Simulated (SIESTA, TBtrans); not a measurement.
# Transport through 3 layers of MgO(001) between Fe (100) leads (relaxed at zero bias, lead layers held), part 3 of 4

A study of how the conductance of 3 layers of MgO(001) between Fe (100) leads (relaxed at zero bias, lead layers held) changes with the level of theory. The current runs along the third cell vector; the first and last atoms are layers of the leads.

SIESTA 5.4.2 and TBtrans 5.4.2; PBE, numerical atomic orbitals (DZP), PseudoDojo norm-conserving files converted to PSML; other levels are named step by step (the session's first sound run).

So far. Step 3 (One principal layer of the lead): SIESTA lists orbital radii in bohr. The longest on the lead's atoms, 6.58 bohr, is 3.48 Å, so two such orbitals overlap up to 6.96 Å; the nearest atoms of layers two apart are 10.23 Å apart. The projectors of the pseudopotentials let the Hamiltonian reach a little farther than the overlap. Step 4 (Self-consistent junction, 0 V, case PBE, DZP, periodic): This run is periodic; the leads' self-energies come in only at the next step.

## (5) T(E) at 0 V, case PBE, DZP, periodic

This step: PBE, numerical atomic orbitals (DZP), PseudoDojo norm-conserving files converted to PSML; Hamiltonian of the periodic cell between leads' self-energies (TBtrans 5.4.2).

With the Hamiltonian fixed, the transmission follows on an energy grid along the real axis; no further self-consistency is needed.

TBT.fdf reads:

```
TS.Voltage 0 eV
TBT.HS DEV.TSHS
%block TBT.k
  18 0 0 0.0
  0 18 0 0.0
  0 0 1 0.0
%endblock TBT.k
%block TBT.Contour.line
  from -1.02 eV to 1.02 eV
  delta 0.04 eV
  method mid-rule
%endblock TBT.Contour.line
TBT.T.Bulk true
TBT.DOS.Gf true
TBT.T.Eig 0
TBT.Elecs.Eta 0.0001 eV
%include DEV.fdf
```

On the command line:

```sh
$ OMP_NUM_THREADS=1 mpirun -n 4 tbtrans TBT.fdf > periodic.tbt0.out
```

Log:

```text
[set-up: chosen lines alone; mixer, timer, moment and ruler lines and repeats of a warning are left out throughout]
                           *  WELCOME TO TBtrans  *
reinit: Reading from file TBT.fdf
reinit: System Label: DEV
tbt: Number of transport k-points = 164
tbt: Electronic temperature (reference)             =  300.0000 K
tbt: No applied bias
tbt:           >> Electrodes <<
tbt: >> Left
tbt:   Chemical shift                               =    0.000000 eV
tbt:   Electronic temperature                       =  300.000000 K
tbt:   Electrode self-energy imaginary Eta          =  0.1000E-03 eV
tbt: >> Right
tbt:   Chemical shift                               =    0.000000 eV
tbt:   Electronic temperature                       =  300.000000 K
tbt:   Electrode self-energy imaginary Eta          =  0.1000E-03 eV
ts:              >> TBtrans contour <<
 Left principal cell is perfect!
 Right principal cell is perfect!
Region (11): [A]-device
  [ 7 -- 17 ]
  [ 1 -- 6 ]
  [ 18 -- 23 ]
  [ 14 -- 17 ]
Region (3): [TRI] device region
tbt: [memory] sum of electrode and sparse: 9.734 MB
tbt: Estimated file size of DEV.TBT_UP.nc: 12.518 MB
[...]
Currents (ensure entire Fermi function window):
Left -> Right, V [V] / I [A]:  0.00000     V /  0.00000     A
Left -> Right, V [V] / P [W]:  0.00000     V /  0.00000     W
[...]
tbt: Estimated file size of DEV.TBT_DN.nc: 12.518 MB
[...]
Currents (ensure entire Fermi function window):
Left -> Right, V [V] / I [A]:  0.00000     V /  0.00000     A
Left -> Right, V [V] / P [W]:  0.00000     V /  0.00000     W
```

It took 9.9 min on 4 MPI ranks of Arm Neoverse V1, shared host; peak memory 0.29 GiB.

This step gave:

```yaml
transmission_of_spin_up: 0.01387
transmission_of_spin_down: 3.86e-4
open_channels_spin_up: 1.868
open_channels_spin_down: 0.9433
conductance: 0.008227 G₀
conductance_per_area: 7.76e12 S/m²
```

Each spin. Transmission against energy, zero at the Fermi level:

| energy (eV) | up | down |
| --- | --- | --- |
| -1.000 | 0.0118 | 4.1e-4 |
| -0.920 | 0.0137 | 5.1e-4 |
| -0.880 | 0.0143 | 5.4e-4 |
| -0.800 | 0.0148 | 4.5e-4 |
| -0.760 | 0.0149 | 5.5e-4 |
| -0.720 | 0.0147 | 0.00111 |
| -0.640 | 0.0146 | 0.00103 |
| -0.600 | 0.0145 | 7.4e-4 |
| -0.520 | 0.0144 | 7.9e-4 |
| -0.440 | 0.0143 | 5.0e-4 |
| -0.360 | 0.0142 | 4.8e-4 |
| -0.320 | 0.0141 | 3.6e-4 |
| -0.240 | 0.0140 | 3.3e-4 |
| -0.160 | 0.0139 | 2.8e-4 |
| -0.120 | 0.0139 | 2.4e-4 |
| -0.040 | 0.0139 | 1.9e-4 |
| 0.000 | 0.0139 | 3.9e-4 |
| 0.040 | 0.0138 | 0.00940 |
| 0.120 | 0.0138 | 0.0120 |
| 0.160 | 0.0138 | 1.5e-4 |
| 0.240 | 0.0139 | 6.6e-5 |
| 0.320 | 0.0139 | 4.2e-5 |
| 0.360 | 0.0139 | 5.3e-5 |
| 0.440 | 0.0139 | 9.1e-5 |
| 0.520 | 0.0140 | 1.6e-4 |
| 0.600 | 0.0141 | 2.1e-4 |
| 0.640 | 0.0142 | 2.6e-4 |
| 0.720 | 0.0142 | 0.00151 |
| 0.800 | 0.0141 | 0.00155 |
| 0.880 | 0.0143 | 0.00188 |
| 0.920 | 0.0142 | 0.00361 |
| 1.000 | 0.0142 | 0.00482 |

At the mean Fermi level; k in fractions of b1, b2. Transmission by k, spin up, the first 40 of 164 rows:

```
      k1       k2    weight         t
 -0.4444        0  0.006173   6.63e-5
 -0.3889        0  0.006173   8.79e-4
 -0.3333        0  0.006173   9.37e-4
 -0.2778        0  0.006173   4.22e-6
 -0.2222        0  0.006173  0.005809
 -0.1667        0  0.006173   0.04049
 -0.1111        0  0.006173    0.1355
-0.05556        0  0.006173    0.2697
       0        0  0.003086    0.3356
     0.5        0  0.003086   1.28e-9
 -0.4444  0.05556  0.006173   5.75e-5
 -0.3889  0.05556  0.006173   5.65e-4
 -0.3333  0.05556  0.006173   6.66e-4
 -0.2778  0.05556  0.006173   1.91e-5
 -0.2222  0.05556  0.006173  0.004468
 -0.1667  0.05556  0.006173   0.03096
 -0.1111  0.05556  0.006173    0.1056
-0.05556  0.05556  0.006173    0.2139
       0  0.05556  0.006173    0.2697
 0.05556  0.05556  0.006173    0.2139
  0.1111  0.05556  0.006173    0.1056
  0.1667  0.05556  0.006173   0.03096
  0.2222  0.05556  0.006173  0.004468
  0.2778  0.05556  0.006173   1.91e-5
  0.3333  0.05556  0.006173   6.66e-4
  0.3889  0.05556  0.006173   5.65e-4
  0.4444  0.05556  0.006173   5.75e-5
     0.5  0.05556  0.006173   2.04e-8
 -0.4444   0.1111  0.006173   1.24e-5
 -0.3889   0.1111  0.006173   1.07e-4
 -0.3333   0.1111  0.006173   1.74e-4
 -0.2778   0.1111  0.006173   6.53e-6
 -0.2222   0.1111  0.006173  0.001939
 -0.1667   0.1111  0.006173   0.01381
 -0.1111   0.1111  0.006173   0.04872
-0.05556   0.1111  0.006173    0.1056
       0   0.1111  0.006173    0.1355
 0.05556   0.1111  0.006173    0.1056
  0.1111   0.1111  0.006173   0.04872
  0.1667   0.1111  0.006173   0.01381
```

Mulliken DOS an atom, spin up over height of the atomic layer and energy from the Fermi level.

Values in states/eV, 22 rows by 8 columns, each cell a mean:
```
0.16 0.13 0.02 0.01 0.02 0.13 0.14 0.15
0.17 0.15 0.02 0.01 0.02 0.14 0.16 0.17
0.17 0.14 0.02 0.01 0.02 0.14 0.16 0.16
0.17 0.15 0.02 0.01 0.02 0.15 0.17 0.16
0.17 0.15 0.02 0.01 0.02 0.16 0.16 0.15
0.17 0.14 0.02 0.01 0.02 0.14 0.15 0.16
0.15 0.13 0.02 0.01 0.02 0.13 0.14 0.15
0.14 0.12 0.02 0.01 0.02 0.12 0.13 0.15
0.24 0.16 0.03 0.01 0.02 0.11 0.13 0.16
0.17 0.11 0.02 0.01 0.02 0.11 0.14 0.19
0.26 0.12 0.02 0.01 0.02 0.12 0.20 0.31
0.37 0.14 0.02 0.01 0.02 0.13 0.26 0.46
0.50 0.17 0.02 0.01 0.02 0.16 0.37 0.63
0.59 0.21 0.02 0.01 0.02 0.20 0.49 0.73
0.76 0.25 0.02 0.01 0.02 0.25 0.64 0.92
0.72 0.25 0.02 0.01 0.02 0.27 0.72 0.88
0.77 0.27 0.02 0.01 0.02 0.30 0.78 0.84
0.86 0.31 0.02 0.01 0.02 0.34 0.91 0.89
0.92 0.34 0.02 0.01 0.02 0.44 1.09 0.97
1.04 0.39 0.02 0.01 0.02 0.45 1.09 0.91
1.14 0.42 0.02 0.01 0.03 0.50 1.20 1.01
1.37 0.57 0.02 0.01 0.02 0.53 1.19 1.13
```
Columns: height of the atomic layer (Å) from 9.31 to 22.3 (not evenly spaced); rows upwards: energy from the Fermi level (eV) from -1 to 1.

At the mean Fermi level; k in fractions of b1, b2. Transmission by k, spin down, the first 40 of 164 rows:

| k1 | k2 | weight | t |
| --- | --- | --- | --- |
| -0.4444 | 0 | 0.006173 | 8.68e-4 |
| -0.3889 | 0 | 0.006173 | 7.13e-5 |
| -0.3333 | 0 | 0.006173 | 1.16e-7 |
| -0.2778 | 0 | 0.006173 | 2.28e-9 |
| -0.2222 | 0 | 0.006173 | 1.13e-7 |
| -0.1667 | 0 | 0.006173 | 9.67e-8 |
| -0.1111 | 0 | 0.006173 | 1.80e-6 |
| -0.05556 | 0 | 0.006173 | 5.88e-6 |
| 0 | 0 | 0.003086 | 2.84e-5 |
| 0.5 | 0 | 0.003086 | 0.002226 |
| -0.4444 | 0.05556 | 0.006173 | 0.001869 |
| -0.3889 | 0.05556 | 0.006173 | 2.71e-4 |
| -0.3333 | 0.05556 | 0.006173 | 0.007604 |
| -0.2778 | 0.05556 | 0.006173 | 5.37e-4 |
| -0.2222 | 0.05556 | 0.006173 | 6.39e-5 |
| -0.1667 | 0.05556 | 0.006173 | 2.27e-5 |
| -0.1111 | 0.05556 | 0.006173 | 3.32e-6 |
| -0.05556 | 0.05556 | 0.006173 | 7.67e-6 |
| 0 | 0.05556 | 0.006173 | 5.88e-6 |
| 0.05556 | 0.05556 | 0.006173 | 7.67e-6 |
| 0.1111 | 0.05556 | 0.006173 | 3.32e-6 |
| 0.1667 | 0.05556 | 0.006173 | 2.27e-5 |
| 0.2222 | 0.05556 | 0.006173 | 6.39e-5 |
| 0.2778 | 0.05556 | 0.006173 | 5.37e-4 |
| 0.3333 | 0.05556 | 0.006173 | 0.007604 |
| 0.3889 | 0.05556 | 0.006173 | 2.71e-4 |
| 0.4444 | 0.05556 | 0.006173 | 0.001869 |
| 0.5 | 0.05556 | 0.006173 | 0.003746 |
| -0.4444 | 0.1111 | 0.006173 | 1.21e-5 |
| -0.3889 | 0.1111 | 0.006173 | 7.08e-4 |
| -0.3333 | 0.1111 | 0.006173 | 5.27e-4 |
| -0.2778 | 0.1111 | 0.006173 | 5.09e-5 |
| -0.2222 | 0.1111 | 0.006173 | 5.76e-7 |
| -0.1667 | 0.1111 | 0.006173 | 5.46e-6 |
| -0.1111 | 0.1111 | 0.006173 | 2.96e-5 |
| -0.05556 | 0.1111 | 0.006173 | 3.32e-6 |
| 0 | 0.1111 | 0.006173 | 1.80e-6 |
| 0.05556 | 0.1111 | 0.006173 | 3.32e-6 |
| 0.1111 | 0.1111 | 0.006173 | 2.96e-5 |
| 0.1667 | 0.1111 | 0.006173 | 5.46e-6 |

Mulliken DOS an atom, spin down over height of the atomic layer and energy from the Fermi level.

log10 of the mean of each cell in states/eV. Values, 12 rows by 8 columns:
```
-0.6 -0.4 -2.2 -2.3 -2.2 -0.5 -0.6 -0.4
-0.9 -0.5 -2.4 -2.6 -2.3 -0.5 -0.9 -0.5
-1.2 -0.5 -2.4 -2.9 -2.4 -0.5 -1.2 -0.5
-1.3 -0.5 -2.3 -3.1 -2.4 -0.5 -1.3 -0.6
-1.1 -0.4 -2.3 -3.3 -2.4 -0.4 -1.1 -0.6
-0.4  0.4 -1.2 -2.2 -1.1  0.6 -0.2 -0.5
-0.5 -0.3 -2.1 -3.3 -2.2 -0.3 -0.5 -0.4
-0.3 -0.3 -2.0 -3.0 -2.0 -0.3 -0.3 -0.3
-0.1 -0.2 -1.8 -2.8 -1.8 -0.2 -0.2 -0.1
-0.1 -0.1 -1.6 -2.7 -1.6 -0.1  0.0  0.0
-0.1 -0.2 -1.7 -2.3 -1.3  0.2  0.3  0.3
 0.0 -0.2 -1.8 -3.0 -1.7 -0.1  0.0  0.1
```
Columns: height of the atomic layer (Å) from 9.31 to 22.3 (not evenly spaced); rows upwards: energy from the Fermi level (eV) from -1 to 1.

Each spin. Open channels of the lead against energy, zero at the Fermi level:

| energy (eV) | up | down |
| --- | --- | --- |
| -1.000 | 2.57 | 2.35 |
| -0.920 | 2.92 | 2.29 |
| -0.800 | 2.58 | 2.30 |
| -0.720 | 2.35 | 2.31 |
| -0.600 | 2.35 | 2.71 |
| -0.520 | 2.27 | 2.54 |
| -0.440 | 2.23 | 2.45 |
| -0.320 | 2.13 | 1.98 |
| -0.240 | 2.20 | 1.82 |
| -0.160 | 2.10 | 1.61 |
| -0.040 | 1.93 | 1.04 |
| 0.000 | 1.87 | 0.943 |
| 0.040 | 1.73 | 0.893 |
| 0.160 | 1.21 | 0.845 |
| 0.240 | 1.09 | 0.771 |
| 0.320 | 0.978 | 0.721 |
| 0.440 | 1.00 | 0.759 |
| 0.520 | 1.07 | 0.802 |
| 0.600 | 1.10 | 0.814 |
| 0.720 | 1.10 | 1.01 |
| 0.800 | 1.11 | 1.07 |
| 0.920 | 1.13 | 1.23 |
| 1.000 | 1.16 | 1.56 |

Each spin; device region. Table of density of states by energy, zero at the Fermi level; read off at these points; values in states/eV:

```
energy (eV)     up   down
     -1.000   5.39   4.16
     -0.920   4.71   5.91
     -0.800   4.03   4.37
     -0.720   3.75   5.15
     -0.680   4.07   4.98
     -0.600   3.43   4.34
     -0.520   3.07   3.91
     -0.440   3.00   3.41
     -0.320   3.08   2.77
     -0.240   2.30   2.46
     -0.160   2.02   2.62
     -0.040   1.43   1.68
      0.000   1.28   1.92
      0.040   1.09   5.59
      0.160  0.766   1.53
      0.240   1.12   1.21
      0.320  0.764   1.05
      0.440  0.793  0.974
      0.520  0.845   1.06
      0.600  0.895  0.939
      0.720  0.928   1.12
      0.800  0.877   1.25
      0.920  0.881   1.46
      1.000  0.799   2.02
```

The conductance is 0.00823 G0. That is a thermal mean; T at the Fermi level itself gives 0.00713 G0, and T(E) is not smooth near it. By hand: With G0 = 2e²/h = 77.48 µS, G = 0.00823 × 77.48 µS = 0.637 µS, a resistance of 1.57 MΩ a cell. Per area that is a resistance of 0.129 Ω µm². The largest transmission for spin up lies at normal incidence, 0.34. The largest transmission for spin down lies at k = (-0.33, 0.06), 0.0076.

## (6) Self-consistent junction, 0 V, case basis SZP

This step: PBE, numerical atomic orbitals (SZP), PseudoDojo norm-conserving files converted to PSML; periodic run of the junction (SIESTA 5.4.2).

Changed here: basis SZP. A smaller basis is cheaper as a rule and a larger one more complete; the conductance shows what that is worth. The electrode was run again at this level first.

DEV.fdf reads:

```
SystemLabel DEV
NumberOfAtoms 23
NumberOfSpecies 3
%block ChemicalSpeciesLabel
  1 26 Fe
  2 8 O
  3 12 Mg
%endblock ChemicalSpeciesLabel
LatticeConstant 1.0 Ang
%block LatticeVectors
  2.866000 0.000000 0.000000
  0.000000 2.866000 0.000000
  0.000000 0.000000 31.568000
%endblock LatticeVectors
AtomicCoordinatesFormat Ang
%block AtomicCoordinatesAndAtomicSpecies
  0.000000 0.000000 0.716500 1
  1.433000 1.433000 2.149500 1
  0.000000 0.000000 3.582500 1
  1.433000 1.433000 5.015500 1
  0.000000 0.000000 6.448500 1
  1.433000 1.433000 7.881500 1
  -0.000000 -0.000000 9.306535 1
  1.433000 1.433000 10.655580 1
  1.433000 1.433000 12.893992 2
  -0.000000 -0.000000 12.855598 3
  0.000000 0.000000 15.071239 2
  1.433000 1.433000 15.080442 3
  1.433000 1.433000 17.252516 2
  0.000000 0.000000 17.309655 3
  1.433000 1.433001 19.502196 1
  -0.000000 0.000000 20.835128 1
  1.433000 1.433000 22.270334 1
  0.000000 0.000000 23.686500 1
  1.433000 1.433000 25.119500 1
  0.000000 0.000000 26.552500 1
  1.433000 1.433000 27.985500 1
  0.000000 0.000000 29.418500 1
  1.433000 1.433000 30.851500 1
%endblock AtomicCoordinatesAndAtomicSpecies
%block DM.InitSpin
  1 2.60
  2 2.60
  3 2.60
  4 2.60
  5 2.60
  6 2.60
  7 2.60
  8 2.60
  15 2.60
  16 2.60
  17 2.60
  18 2.60
  19 2.60
  20 2.60
  21 2.60
  22 2.60
  23 2.60
%endblock DM.InitSpin
XC.Functional GGA
XC.Authors PBE
PAO.BasisSize SZP
PAO.EnergyShift 0.01 Ry
PAO.SplitNorm 0.15
Mesh.Cutoff 300 Ry
ElectronicTemperature 300 K
Spin polarized
MaxSCFIterations 200
SCF.MustConverge true
SCF.DM.Tolerance 0.0001
SCF.H.Tolerance 0.001 eV
SCF.Mixer.Method Pulay
SCF.Mixer.Weight 0.05
SCF.Mixer.History 10
WriteMullikenPop 1
%block kgrid.MonkhorstPack
  10 0 0 0.0
  0 10 0 0.0
  0 0 2 0.0
%endblock kgrid.MonkhorstPack
%block TS.Elecs
  Left
  Right
%endblock TS.Elecs
%block TS.Elec.Left
  HS ELEC.TSHS
  DM-init bulk
  chemical-potential Left
  semi-inf-direction -A3
  electrode-position 1
  bulk true
  Eta 0.0001 eV
  Out-of-core true
  tbt.Out-of-core false
%endblock TS.Elec.Left
%block TS.Elec.Right
  HS ELEC.TSHS
  DM-init bulk
  chemical-potential Right
  semi-inf-direction +A3
  electrode-position end -1
  bulk true
  Eta 0.0001 eV
  Out-of-core true
  tbt.Out-of-core false
%endblock TS.Elec.Right
%block TS.ChemPots
  Left
  Right
%endblock TS.ChemPots
%block TS.ChemPot.Left
  mu V/2
  contour.eq
    begin
      C-Left
      T-Left
    end
%endblock TS.ChemPot.Left
%block TS.Contour.C-Left
  part circle
  from -110.0 eV + V/2 to -10 kT + V/2
  points 40
  method g-legendre
%endblock TS.Contour.C-Left
%block TS.Contour.T-Left
  part tail
  from prev to inf
  points 10
  method g-fermi
%endblock TS.Contour.T-Left
%block TS.ChemPot.Right
  mu -V/2
  contour.eq
    begin
      C-Right
      T-Right
    end
%endblock TS.ChemPot.Right
%block TS.Contour.C-Right
  part circle
  from -110.0 eV - V/2 to -10 kT - V/2
  points 40
  method g-legendre
%endblock TS.Contour.C-Right
%block TS.Contour.T-Right
  part tail
  from prev to inf
  points 10
  method g-fermi
%endblock TS.Contour.T-Right
TS.Elecs.Neglect.Principal true
TS.Contours.Eq.Pole 2.5 eV
%block TS.Contours.nEq
  neq
%endblock TS.Contours.nEq
%block TS.Contour.nEq.neq
  part line
  from -|V|/2 - 5 kT to |V|/2 + 5 kT
  delta 0.02 eV
  method mid-rule
%endblock TS.Contour.nEq.neq
Diag.ParallelOverK true
SaveElectrostaticPotential true
DM.UseSaveDM true
SolutionMethod diagon
TS.HS.Save true
```

On the command line:

```sh
$ OMP_NUM_THREADS=1 mpirun -n 4 siesta DEV.fdf > szp.scf0.out
```

Log:

```text
[...]
initatomlists: Number of atoms, orbitals, and projectors:     23   272   369
siesta: k-grid: Number of k-points = 116
Attempting to read DM from file... Failed...
InitMesh: MESH = 30 x 30 x 360 = 324000
[...]
iscf     Eharris(eV)        E_KS(eV)     FreeEng(eV)     dDmax    Ef(eV) dHmax(eV)
[...]
scf:   50   -64155.393880   -64155.393876   -64155.434560  0.000100 -3.853042  0.001779
   scf:   51   -64155.393865   -64155.393870   -64155.434560  0.000034 -3.853082  0.001723
   scf:   52   -64155.393867   -64155.393868   -64155.434560  0.000103 -3.853058  0.001307
   scf:   53   -64155.393862   -64155.393865   -64155.434561  0.000032 -3.853063  0.000888
[...]
SCF Convergence by DM+H criterion
max |DM_out - DM_in|         :     0.0000323057
max |H_out - H_in|      (eV) :     0.0008877197
SCF cycle converged after 53 iterations
siesta:         Total =  -64155.393865
siesta:         Fermi =      -3.853063
Job completed
```

Elapsed: 5.5 min, on 4 MPI ranks; peak memory 0.98 GiB.

This step gave:

```yaml
free_energy: -64155.4346 eV
fermi_energy: -3.853 eV
orbitals: 272
```

Mulliken moment by atom:

```csv
atom,Mulliken moment (μB)
Fe1,2.19
Fe2,2.20
Fe3,2.22
Fe4,2.22
Fe5,2.29
Fe6,2.42
Fe7,2.41
Fe8,3.12
O9,0.04
Mg10,-0.08
O11,0.01
Mg12,0.01
O13,0.04
Mg14,-0.08
Fe15,3.11
Fe16,2.40
Fe17,2.42
Fe18,2.27
Fe19,2.23
Fe20,2.23
Fe21,2.20
Fe22,2.19
Fe23,2.16
```

The largest force on an atom between the electrode layers is 0.33 eV/Å.

(Continued in part 4 of 4.)

[Logs are printed without paths, hosts, clocks, repeated set-up lines and the standing remarks that a program may print on its own settings, such as how far it seeks lower states.]

[Hosts, paths, dates, database ids (printed as entryN), source tags and the programs' standing remarks are cut or masked in the printed files.]

[The hand estimate by Mott's formula is printed only where it lies within 25 % of the full integral.]
